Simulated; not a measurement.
# Dielectric response of SrGeO3 (001), SrO faces films

Aim: the electronic and static ε of perovskite SrGeO3 (001), SrO faces from films of several thicknesses in a field.

Calculated with an electronic-structure code; plane-wave DFT, PBEsol, built-in PAW.

## (1) The starting structure

The cell holds 12 atoms: 3 Sr, 7 O and 2 Ge. Its edges and angles: a = 3.800 Å, b = 3.800 Å, c = 25.600 Å, α = 90.0°, β = 90.0°, γ = 90.0°. It derives from SrGeO3 (perovskite SrGeO3). Vacuum lies along c.

## (2) Relaxation, 12 atoms, units 2

The structure is relaxed first, because levels and dipoles at a surface follow the positions of the outer atoms.

Contents of input.yaml:

```yaml
crystal:
  lattice:
    - [3.8, 0.0, 0.0]
    - [0.0, 3.8, 0.0]
    - [0.0, 0.0, 25.6]
  atoms:
    - { symbol: Sr, position: [0.0, 0.0, 0.3515625] }
    - { symbol: O, position: [0.5, 0.5, 0.3515625] }
    - { symbol: Ge, position: [0.5, 0.5, 0.42578125] }
    - { symbol: O, position: [0.0, 0.5, 0.42578125] }
    - { symbol: O, position: [0.5, 0.0, 0.42578125] }
    - { symbol: Sr, position: [0.0, 0.0, 0.5] }
    - { symbol: O, position: [0.5, 0.5, 0.5] }
    - { symbol: Ge, position: [0.5, 0.5, 0.57421875] }
    - { symbol: O, position: [0.0, 0.5, 0.57421875] }
    - { symbol: O, position: [0.5, 0.0, 0.57421875] }
    - { symbol: Sr, position: [0.0, 0.0, 0.6484375] }
    - { symbol: O, position: [0.5, 0.5, 0.6484375] }
kpoints:
  mp_grid: { grid: [10, 10, 1] }
hamiltonian:
  xc: pbesol
scf:
  occupations: { method: fermi_dirac, width: 0.03 }
  convergence: { dr2_threshold: 1.0e-09 }
efield:
  axis: 3
  dipole_correction: true
  ramp_position: 0.97
  ramp_width: 0.06
relax:
  f_tol: 0.003
  max_steps: 100
output:
  eigenvalues: true
  write_potential: true
  write_density: true
  volumetric_format: npy
```

Command:

```
$ dft run input.yaml --threads 4 --pin off --max-ram 12288MiB --backend cpu --events-out ev --progress --plain --runs-dir out
```

Numbers of over 12 decimals in the logs are rounded to 6 here.

Log:

```text
Engine: dft, aarch64-unknown-linux-gnu
Pseudopotentials: kind: paw
Pseudopotential: Sr, paw, valence charge 10, recommended cutoff 420 eV (normal), Sr.paw
Pseudopotential: O, paw, valence charge 6, recommended cutoff 420 eV (normal), O.paw
Pseudopotential: Ge, paw, valence charge 14, recommended cutoff 420 eV (normal), Ge.paw
Functional definition: PBEsol
  exchange = pbesol_x
  correlation = pbesol_c
Crystal: 12 atoms, lattice volume = 369.664 Å³
Basis set: ecut = 420 eV, 7229 PW (Γ), exchange–correlation on 54×54×360 points (8 copies of the dense FFT grid, shifted against one another)
Bands: 62, of which v1, the nominal top of the filled ones, is band 50 counted from 1 (49 counted from 0)
Symmetry: 8 space group operations
k-points: 21 of 100
Non-local potential: Sr, projectors of the file, l = 0: 3, l = 1: 2, l = 2: 2
Non-local potential: O, projectors of the file, l = 0: 2, l = 1: 2, l = 2: 1
Non-local potential: Ge, projectors of the file, l = 0: 2, l = 1: 2, l = 2: 3, l = 3: 1
PAW form: soft (Blöchl's): semilocal exchange-correlation on the pseudo side does not see the compensation charge
PAW frozen core: Sr, regenerated for the run's functional, and the local potential with it (the file was generated under x = pbe(κ = 0.804, μ = 0.219515), c = pbe(β = 0.066725))
PAW frozen core: O, regenerated for the run's functional, and the local potential with it (the file was generated under x = pbe(κ = 0.804, μ = 0.219515), c = pbe(β = 0.066725))
PAW frozen core: Ge, regenerated for the run's functional, and the local potential with it (the file was generated under x = pbe(κ = 0.804, μ = 0.219515), c = pbe(β = 0.066725))
PAW one-centre angular grid: Sr, 110 points (default); XC on 64 Gauss nodes
PAW one-centre angular grid: O, 110 points (default); XC on 64 Gauss nodes
PAW one-centre angular grid: Ge, 590 points (default); XC on 64 Gauss nodes
Initial density: superposition of atomic densities (neutral atoms: chi_scale 0, normalization atom), corrected by the library's trained network
Initial wavefunctions: pseudopotential atomic-orbital guess
Functional: x = pbesol(κ = 0.804, μ = 0.123457), c = pbesol(β = 0.046)
SCF iter   1: F=—  HF=-22919.740448 eV  |F-HF|=—  |Δ(HF+E_count)|=         —  Δρ=8.88e-3  dr2=2.38e-1  ethr=1.77e-3  p=-0.000 e·Å  D=-6.89e-14 V/Å  ΔV_dip=0.00 eV  dr2_dipole=7.28e-9  V_vac-E_F(+/−)=2.27/2.27 eV  ⟨swp⟩=10.1  Hψ=7011  notcnv=0  defer=19
efield: sawtooth ramp at fractional position 0.9700 (set: `efield.ramp_position`, or a place that a band, a saddle search or an elastic batch's reference lends), width 0.0600; the density the first Hamiltonian is built on has a dipole p = -0.000 e·Å; the dipole correction subtracts the counter field D = -6.89e-14 V/Å, which shifts the + side's vacuum level by +0.00 eV against the − side's; the planar-averaged density in the ramp window peaks in size at 7.4e-6 e/Å³
preconditioner: auto → Resta (q_TF=auto, 2.194 Å⁻¹)  ε∞=2.2  [insulator: Δε(μ)=1.327 eV  Ē_g=16.870 eV  σ=0.030 eV  W_gap=1.00  n_scr=60 (ndim 8)  ℏωp=18.7 eV  f_vac=0.587  D(μ)=0.00/eV (n_scr^D=0)  ε∞_Penn≈2.2  vacuum switching on, ρ_ref=2.1e-2 e/Å³]
SCF iter   2: F=—  HF=-22919.688908 eV  |F-HF|=—  |Δ(HF+E_count)|=   5.15e-2  Δρ=2.97e-3  dr2=2.39e-2  ethr=2.38e-4  p=0.000 e·Å  D=1.99e-5 V/Å  ΔV_dip=-0.00 eV  dr2_dipole=6.77e-9  V_vac-E_F(+/−)=2.24/2.24 eV  ⟨swp⟩=2.8  Hψ=2396  notcnv=0  defer=144
SCF iter   3: F=—  HF=-22919.684201 eV  |F-HF|=—  |Δ(HF+E_count)|=   4.71e-3  Δρ=7.17e-4  dr2=1.99e-3  ethr=2.39e-5  p=0.000 e·Å  D=6.07e-6 V/Å  ΔV_dip=-0.00 eV  dr2_dipole=6.09e-10  V_vac-E_F(+/−)=2.15/2.15 eV  ⟨swp⟩=2.0  Hψ=2001  notcnv=0  defer=144
SCF iter   4: F=—  HF=-22919.684607 eV  |F-HF|=—  |Δ(HF+E_count)|=   4.05e-4  Δρ=3.92e-4  dr2=5.29e-4  ethr=1.99e-6  p=-0.000 e·Å  D=-1.22e-6 V/Å  ΔV_dip=0.00 eV  dr2_dipole=7.68e-11  V_vac-E_F(+/−)=2.07/2.07 eV  ⟨swp⟩=2.0  Hψ=1836  notcnv=0  defer=144
SCF iter   5: F=—  HF=-22919.684720 eV  |F-HF|=—  |Δ(HF+E_count)|=   1.13e-4  Δρ=1.05e-4  dr2=3.83e-5  ethr=5.29e-7  p=-0.000 e·Å  D=-1.62e-7 V/Å  ΔV_dip=0.00 eV  dr2_dipole=1.60e-12  V_vac-E_F(+/−)=2.04/2.04 eV  ⟨swp⟩=2.0  Hψ=1738  notcnv=0  defer=144
SCF iter   6: F=—  HF=-22919.684754 eV  |F-HF|=—  |Δ(HF+E_count)|=   3.40e-5  Δρ=3.00e-5  dr2=2.34e-6  ethr=3.83e-8  p=0.000 e·Å  D=3.66e-7 V/Å  ΔV_dip=-0.00 eV  dr2_dipole=1.81e-12  V_vac-E_F(+/−)=2.02/2.02 eV  ⟨swp⟩=2.1  Hψ=1868  notcnv=0  defer=144
SCF iter   7: F=—  HF=-22919.684310 eV  |F-HF|=—  |Δ(HF+E_count)|=   4.44e-4  Δρ=2.04e-5  dr2=1.29e-6  ethr=2.34e-9  p=-0.000 e·Å  D=-8.92e-7 V/Å  ΔV_dip=0.00 eV  dr2_dipole=1.57e-11  V_vac-E_F(+/−)=2.02/2.02 eV  ⟨swp⟩=2.0  Hψ=2294  notcnv=0  defer=144
SCF iter   8: F=—  HF=-22919.684310 eV  |F-HF|=—  |Δ(HF+E_count)|=   1.50e-7  Δρ=4.03e-6  dr2=5.11e-8  ethr=1.29e-9  p=-0.000 e·Å  D=-1.25e-7 V/Å  ΔV_dip=0.00 eV  dr2_dipole=3.06e-13  V_vac-E_F(+/−)=2.02/2.02 eV  ⟨swp⟩=2.0  Hψ=1913  notcnv=0  defer=144
SCF iter   9: F=—  HF=-22919.684310 eV  |F-HF|=—  |Δ(HF+E_count)|=   6.66e-8  Δρ=1.17e-6  dr2=6.01e-9  ethr=5.11e-11  p=0.000 e·Å  D=2.26e-7 V/Å  ΔV_dip=-0.00 eV  dr2_dipole=1.16e-12  V_vac-E_F(+/−)=2.02/2.02 eV  ⟨swp⟩=2.1  Hψ=2147  notcnv=0  defer=144
SCF iter  10: F=—  HF=-22919.684310 eV  |F-HF|=—  |Δ(HF+E_count)|=   1.78e-9  Δρ=5.28e-7  dr2=1.24e-9  ethr=1.00e-12  p=-0.000 e·Å  D=-5.88e-8 V/Å  ΔV_dip=0.00 eV  dr2_dipole=8.96e-14  V_vac-E_F(+/−)=2.02/2.02 eV  ⟨swp⟩=20.8  Hψ=11368  notcnv=0
SCF iter  11: F=-22919.684310 eV  HF=-22919.684310 eV  |F-HF|=1.93e-10  |Δ(HF+E_count)|=  3.64e-12  Δρ=1.49e-7  dr2=5.74e-11  ethr=1.00e-12  p=0.000 e·Å  D=2.45e-8 V/Å  ΔV_dip=-0.00 eV  dr2_dipole=1.48e-14  V_vac-E_F(+/−)=2.02/2.02 eV  ⟨swp⟩=9.8  Hψ=8772  notcnv=0
SCF 1 converged in 11 iterations: F = -22919.684310 eV  dr2 = 5.74e-11
  greatest PAW one-centre occupation: 0.999 electrons in one spin orbital (limit 2), on the Ge atom at site 2 (counted from 0), in its partial waves of l = 2
relax step   1: F+E_penalty+E_count = -22919.68431007 eV  Δ(F+E_penalty+E_count) = +0.000e0 eV  max|allowed force component| = 1.357e0 eV/Å  Δτ_max = 0.0000 Å  (11 SCF iters, accepted)
Initial density: handed on by an earlier stage of this run
Initial wavefunctions: those handed on with the density
iter 1 solved again at ethr=2.50e-4 eV; its pass at ethr=3.10e-3 eV (dr2=2.50e-1 eV) is discarded
[...]
relax step   5: F+E_penalty+E_count = -22919.92285598 eV  Δ(F+E_penalty+E_count) = -4.336e-5 eV  max|allowed force component| = 2.930e-2 eV/Å  Δτ_max = 0.0048 Å  (8 SCF iters, accepted)
[...]
relax step   6: F+E_penalty+E_count = -22919.92296022 eV  Δ(F+E_penalty+E_count) = -1.042e-4 eV  max|allowed force component| = 4.761e-3 eV/Å  Δτ_max = 0.0015 Å  (9 SCF iters, accepted)
SCF iter   1: F=—  HF=-22919.923412 eV  |F-HF|=—  |Δ(HF+E_count)|=         —  Δρ=6.54e-5  dr2=1.19e-5  ethr=4.01e-7  p=-0.000 e·Å  D=-1.59e-9 V/Å  ΔV_dip=0.00 eV  dr2_dipole=4.43e-15  V_vac-E_F(+/−)=2.77/2.77 eV  ⟨swp⟩=2.0  Hψ=2047  notcnv=0
efield: sawtooth ramp at fractional position 0.9700 (set: `efield.ramp_position`, or a place that a band, a saddle search or an elastic batch's reference lends), width 0.0600; the density the first Hamiltonian is built on has a dipole p = -0.000 e·Å; the dipole correction subtracts the counter field D = -1.59e-9 V/Å, which shifts the + side's vacuum level by +0.00 eV against the − side's; the planar-averaged density in the ramp window peaks in size at 1.0e-5 e/Å³
preconditioner: auto → Resta (q_TF=auto, 2.194 Å⁻¹)  ε∞=2.2  [insulator: Δε(μ)=1.826 eV  Ē_g=17.452 eV  σ=0.030 eV  W_gap=1.00  n_scr=60 (ndim 8)  ℏωp=18.7 eV  f_vac=0.593  D(μ)=0.00/eV (n_scr^D=0)  ε∞_Penn≈2.2  vacuum switching on, ρ_ref=2.2e-2 e/Å³]
SCF iter   2: F=—  HF=-22919.923430 eV  |F-HF|=—  |Δ(HF+E_count)|=   1.83e-5  Δρ=3.08e-5  dr2=1.60e-6  ethr=1.19e-8  p=-0.000 e·Å  D=-1.82e-8 V/Å  ΔV_dip=0.00 eV  dr2_dipole=4.95e-16  V_vac-E_F(+/−)=2.77/2.77 eV  ⟨swp⟩=2.0  Hψ=1951  notcnv=0
SCF iter   3: F=—  HF=-22919.922966 eV  |F-HF|=—  |Δ(HF+E_count)|=   4.64e-4  Δρ=1.34e-5  dr2=4.37e-7  ethr=1.60e-9  p=-0.000 e·Å  D=-2.53e-8 V/Å  ΔV_dip=0.00 eV  dr2_dipole=9.31e-16  V_vac-E_F(+/−)=2.77/2.77 eV  ⟨swp⟩=2.0  Hψ=1868  notcnv=0
SCF iter   4: F=—  HF=-22919.922966 eV  |F-HF|=—  |Δ(HF+E_count)|=   6.88e-8  Δρ=4.63e-6  dr2=4.47e-8  ethr=4.37e-10  p=-0.000 e·Å  D=-1.85e-8 V/Å  ΔV_dip=0.00 eV  dr2_dipole=2.47e-15  V_vac-E_F(+/−)=2.77/2.77 eV  ⟨swp⟩=2.0  Hψ=1885  notcnv=0
SCF iter   5: F=—  HF=-22919.922966 eV  |F-HF|=—  |Δ(HF+E_count)|=  6.11e-10  Δρ=1.33e-6  dr2=5.10e-9  ethr=4.47e-11  p=-0.000 e·Å  D=-4.93e-9 V/Å  ΔV_dip=0.00 eV  dr2_dipole=1.24e-15  V_vac-E_F(+/−)=2.77/2.77 eV  ⟨swp⟩=2.0  Hψ=1888  notcnv=0
iter 6 did not close the SCF: its close was put off until two iterations running show no level that it waits for move by more than its bar (scf_convergence_deferred on its scf_iter line)
SCF iter   6: F=-22919.922966 eV  HF=-22919.922966 eV  |F-HF|=5.02e-10  |Δ(HF+E_count)|=  1.02e-10  Δρ=5.46e-7  dr2=8.36e-10  ethr=1.00e-12  p=-0.000 e·Å  D=-1.23e-8 V/Å  ΔV_dip=0.00 eV  dr2_dipole=3.28e-15  V_vac-E_F(+/−)=2.77/2.77 eV  ⟨swp⟩=13.9  Hψ=9928  notcnv=0
iter 7 did not close the SCF: its close was put off until two iterations running show no level that it waits for move by more than its bar (scf_convergence_deferred on its scf_iter line)
SCF iter   7: F=-22919.922966 eV  HF=-22919.922966 eV  |F-HF|=1.75e-10  |Δ(HF+E_count)|=  5.09e-11  Δρ=1.90e-7  dr2=7.92e-11  ethr=1.00e-12  p=-0.000 e·Å  D=-6.85e-10 V/Å  ΔV_dip=0.00 eV  dr2_dipole=6.64e-17  V_vac-E_F(+/−)=2.77/2.77 eV  ⟨swp⟩=7.7  Hψ=8330  notcnv=0
SCF iter   8: F=-22919.922966 eV  HF=-22919.922966 eV  |F-HF|=1.09e-10  |Δ(HF+E_count)|=  7.28e-11  Δρ=8.38e-8  dr2=1.66e-11  ethr=1.00e-12  p=-0.000 e·Å  D=-2.11e-9 V/Å  ΔV_dip=0.00 eV  dr2_dipole=9.02e-18  V_vac-E_F(+/−)=2.77/2.77 eV  ⟨swp⟩=8.4  Hψ=7578  notcnv=0
SCF 7 converged in 8 iterations: F = -22919.922966 eV  dr2 = 1.66e-11
  greatest PAW one-centre occupation: 0.999 electrons in one spin orbital (limit 2), on the Ge atom at site 7 (counted from 0), in its partial waves of l = 2
relax step   7: F+E_penalty+E_count = -22919.92296621 eV  Δ(F+E_penalty+E_count) = -5.994e-6 eV  max|allowed force component| = 6.203e-4 eV/Å  Δτ_max = 0.0007 Å  (8 SCF iters, accepted)
WARN: The output density's exchange-correlation potential varies sharply where the density is thin. Do not read a vacuum level from v_tot or v_xc, or from such a field of the output density. On a cell that repeats whose density bears no net charge and no dipole along the vacuum's axis use v_es (v_loc + v_h of the components); under efield.dipole_correction with no amplitude use v_es + v_field, which holds any externa [...]
SCF converged after 8 iterations
Free energy (F): -22919.922966 eV
Harris-Foulkes:  -22919.922966 eV  (|F-HF|=1.09e-10)
Internal energy: -22919.922966 eV  (E = F + TS)
E sigma→0 (E₀):  -22919.922966 eV
Fermi energy:    2.587469 eV
Dipole field:    D = 0.000000 V/Å  (p = 0.000000 e·Å, saw-weighted, corrected)
Work function:   Φ+ = 2.7699 eV   Φ− = 2.7699 eV
Levels:          The Fermi level and band energies are counted from a zero that moves with the ramp; work functions are not
--- Per-component energies (eV) ---
  E_band       = -1116.032114
  E_kinetic    = 2198.935104
  E_local      = -123312.654073  (includes V_loc(G=0)·N_el)
  E_nonlocal   = 1802.974062
  E_hartree    = 60249.392187
  E_xc         = -1181.454616
  E_vxc        = -1278.199776  (∫ρ·V_xc dr)
  E_paw        = -12973.204563  (= ΣΔE_a)
  E_vpaw       = -1025.889694  (= ΣTr[D̂ρ^β])
  E_aug_tail   = 0.018093  (compensation charges beyond the density's cutoff)
  E_efield     = 0.000000  (sawtooth field / dipole correction)
  E_vefield    = 0.000000  (∫n·V_field dr)
  E_ewald      = 50293.584911
  E_core_change = 2.485930  (= ΣΔE_core)
  E_smearing   = -0.000000  (= −TS)
  E_closure    = -0.000000  (closes the sum)
  Σ components = -22919.922966   (vs F -22919.922966, Δ=0.00e0)
--- Forces (eV/Å), atoms counted from 1 ---
  atom   1  Sr    -0.00000000     0.00000000    -0.00027266
  atom   2  O     -0.00000000     0.00000000    -0.00047306
  atom   3  Ge    -0.00000000    -0.00000000    -0.00062027
  atom   4  O     -0.00000000     0.00000000    -0.00031270
  atom   5  O      0.00000000     0.00000000    -0.00031270
  atom   6  Sr    -0.00000000    -0.00000000    -0.00000004
  atom   7  O      0.00000000     0.00000000     0.00000006
  atom   8  Ge     0.00000000    -0.00000000     0.00062033
  atom   9  O      0.00000000    -0.00000000     0.00031264
  atom  10  O     -0.00000000    -0.00000000     0.00031264
  atom  11  Sr     0.00000000    -0.00000000     0.00027275
  atom  12  O      0.00000000     0.00000000     0.00047301
  max |Σ_I F_I| component: 4.15e-9 eV/Å
--- Band table (eV; the first three rows and the last of 21) ---
  k-point 0: bands = [... 46 lower, 1.1211, 1.1211, 1.2460, 1.2460, 3.4571, 4.4683, 4.8123, 5.5997, ... 8 higher]
  k-point 1: bands = [... 46 lower, 1.0536, 1.0562, 1.1915, 1.2300, 3.7300, 4.5809, 4.9009, 5.6983, ... 8 higher]
  k-point 2: bands = [... 46 lower, 0.8894, 1.0503, 1.2140, 1.2925, 4.4127, 4.9040, 5.1760, 5.9941, ... 8 higher]
  k-point 20: bands = [... 46 lower, 1.4422, 1.4879, 1.5619, 1.5619, 7.2991, 7.2991, 7.6314, 7.6314, ... 8 higher]
--- Relaxed structure (7 steps of the walk, 7 accepted, 0 SCFs on fresh bases) ---
  F+E_penalty+E_count = -22919.92296621 eV   max|allowed force component| = 6.203e-4 eV/Å
  atoms:
    - { symbol: Sr, position: [7.765367724724256e-18, 0, 0.357495] }
    - { symbol: O, position: [0.500000, 0.500000, 0.351138] }
    - { symbol: Ge, position: [0.500000, 0.500000, 0.424485] }
    - { symbol: O, position: [1.6800945586705183e-19, 0.500000, 0.425910] }
    - { symbol: O, position: [0.500000, 0, 0.425910] }
    - { symbol: Sr, position: [0, 0, 0.500000] }
    - { symbol: O, position: [0.500000, 0.500000, 0.500000] }
    - { symbol: Ge, position: [0.500000, 0.500000, 0.575515] }
    - { symbol: O, position: [-1.680092786159417e-19, 0.500000, 0.574090] }
    - { symbol: O, position: [0.500000, 0, 0.574090] }
    - { symbol: Sr, position: [-7.765368006647422e-18, 0, 0.642505] }
    - { symbol: O, position: [0.500000, 0.500000, 0.648862] }
```

It took 2.4 min on 4 threads of Arm Neoverse V1, shared host; peak memory 0.98 GiB.

Relaxation path:

| step | energy less that of the first step (eV) | largest force component (eV/Å) |
| --- | --- | --- |
| 1 | 0.0000 | 1.3567 |
| 2 | -0.1756 | 0.7947 |
| 3 | -0.2305 | 0.4617 |
| 4 | -0.2385 | 0.0228 |
| 5 | -0.2385 | 0.0293 |
| 6 | -0.2386 | 0.0048 |
| 7 | -0.2387 | 0.0006 |

The run keeps the 8 symmetry operations that it works with, so distortions that break them were not tested.

The atoms that moved most (Å):

```csv
atom,dx,dy,dz,length
Sr11,0.000,0.000,-0.152,0.152
Sr1,0.000,0.000,0.152,0.152
Ge3,0.000,0.000,-0.033,0.033
Ge8,0.000,0.000,0.033,0.033
O12,0.000,0.000,0.011,0.011
O2,0.000,0.000,-0.011,0.011
```

This step gave:

```yaml
gap_on_the_k_mesh: 1.826 eV
dipole_along_the_normal: 1.77e-9 e·Å
ionisation_energy_upper_face: 3.726 eV
electron_affinity_upper_face: 1.900 eV
```

Running mean over 3.8 Å of the planar mean; the ramp of the sawtooth is left out. The electron's electrostatic potential energy less the Fermi level by z:

z (Å), electron's electrostatic potential energy less the Fermi level (eV) and a bar from the least value:
```
      3.0       2.77 ##############################
      3.5       2.77 ##############################
      4.0       2.77 ##############################
      4.5       2.77 ##############################
      5.0       2.76 ##############################
      5.5       2.75 ##############################
      6.0       2.69 ##############################
      6.5       2.39 #############################
      7.0       0.91 #########################
      7.5      -1.56 ##################
      8.0      -2.89 ###############
      8.5      -3.72 ############
      9.0      -5.50 ########
      9.5      -7.21 ###
     10.0      -7.73 #
     10.5      -8.03 #
     11.0      -8.28 
     11.5      -7.93 #
     12.0      -7.60 ##
     12.5      -7.46 ##
     13.0      -7.45 ##
     13.5      -7.56 ##
     14.0      -7.84 #
     14.5      -8.25 
     15.0      -8.12 
     15.5      -7.78 #
     16.0      -7.39 ##
     16.5      -5.92 ######
     17.0      -4.00 ############
     17.5      -3.03 ##############
     18.0      -1.95 #################
     18.5       0.43 ########################
     19.0       2.23 #############################
     19.5       2.66 ##############################
     20.0       2.74 ##############################
     20.5       2.76 ##############################
     21.0       2.77 ##############################
     21.5       2.77 ##############################
     22.0       2.77 ##############################
     22.5       2.77 ##############################
```

The relaxation took 7 steps and lowered the energy by 0.24 eV; the largest force on the free atoms ends at 6.2e-4 eV/Å.

The gap is 1.83 eV, with the valence edge 3.73 eV and the conduction edge 1.90 eV under the upper vacuum level.

(Part 1 of 4 ends here.)

[Logs are printed without paths, hosts, clocks, repeated set-up lines and the standing remarks that a program may print on its own settings, such as how far it seeks lower states.]

[Hosts, paths, dates, database ids (printed as entryN), source tags and the programs' standing remarks are cut or masked in the printed files.]

[Maps of the electrostatic potential energy from the program leave out the sawtooth potential of an applied field or a dipole correction, so their vacuum need not be flat; planar profiles and work functions include it.]
